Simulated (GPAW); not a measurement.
CaCl2 (1T monolayer), treated twice.

The cell holds 3 atoms: 1 Ca and 2 Cl. Cell: a = 4.131 Å, b = 4.131 Å, c = 14.200 Å, α = 90.0°, β = 90.0°, γ = 120.0°. Vacuum lies along c.

```xyz
3
Lattice="4.1313 0.0000 0.0000 -2.0656 3.5778 0.0000 0.0000 0.0000 14.2000" Properties=species:S:1:pos:R:3
Ca    0.0000    0.0000    7.1000
Cl    0.0000    2.3852    8.4976
Cl    2.0656    1.1926    5.7024
```

The structure was relaxed with PBE. The runs that relaxed it are not among those shown.

The first (GPAW, one-shot HSE06 on PBE, PAW, 6×6×1 mesh, static) moved the gap on the mesh from 5.81 eV to 7.47 eV.

Question: What gap does the second give (GPAW, G0W0 on PBE, PAW, 6×6×1 mesh, 158 bands, screening to 48 eV, full frequency, Hilbert transform)?

9.30 eV, that is +1.83 eV from the first. The hybrid holds a fixed share of exchange, while G0W0 computes the screening of this system.

These stock PAW sets were not made for GW.

Measured cost of this study's runs, whether or not they are used above (GPAW, CaCl2, 3 atoms, cutoff 450 eV), on shared hosts:

| run | level | k-mesh | bands | screening cutoff | frequencies | hardware | wall time |
| --- | --- | --- | --- | --- | --- | --- | --- |
| SCF | PBE | 9×9×1 | – | – | – | 8 MPI ranks of Arm Neoverse V2 | 8.3 s |
| states at fixed density | PBE | 6×6×1 | 351 | – | – | 7 MPI ranks of Arm Neoverse V2 | 78 s |
| G0W0 | PBE | 6×6×1 | 158 | 48 eV | full frequency | 8 MPI ranks of Arm Neoverse V2 | 46 s |
| hybrid levels | HSE06 on PBE | 6×6×1 | – | – | – | 8 MPI ranks of Arm Neoverse V2 | 3.4 s |

Each time is that of one step. Some steps read the files of earlier runs, which need not all be listed here.

[Paths, hosts, dates, memory and timing lines, banners, echoed tables and standing remarks are left out of the program output.]

[Logs are printed without paths, hosts, clocks, repeated set-up lines and the standing remarks that a program may print on its own settings, such as how far it seeks lower states.]

[Runs of the session that timed out or met a known fault of the program may be left out.]

[Hosts, paths, dates, database ids (printed as entryN), source tags and the programs' standing remarks are cut or masked in the printed files.]
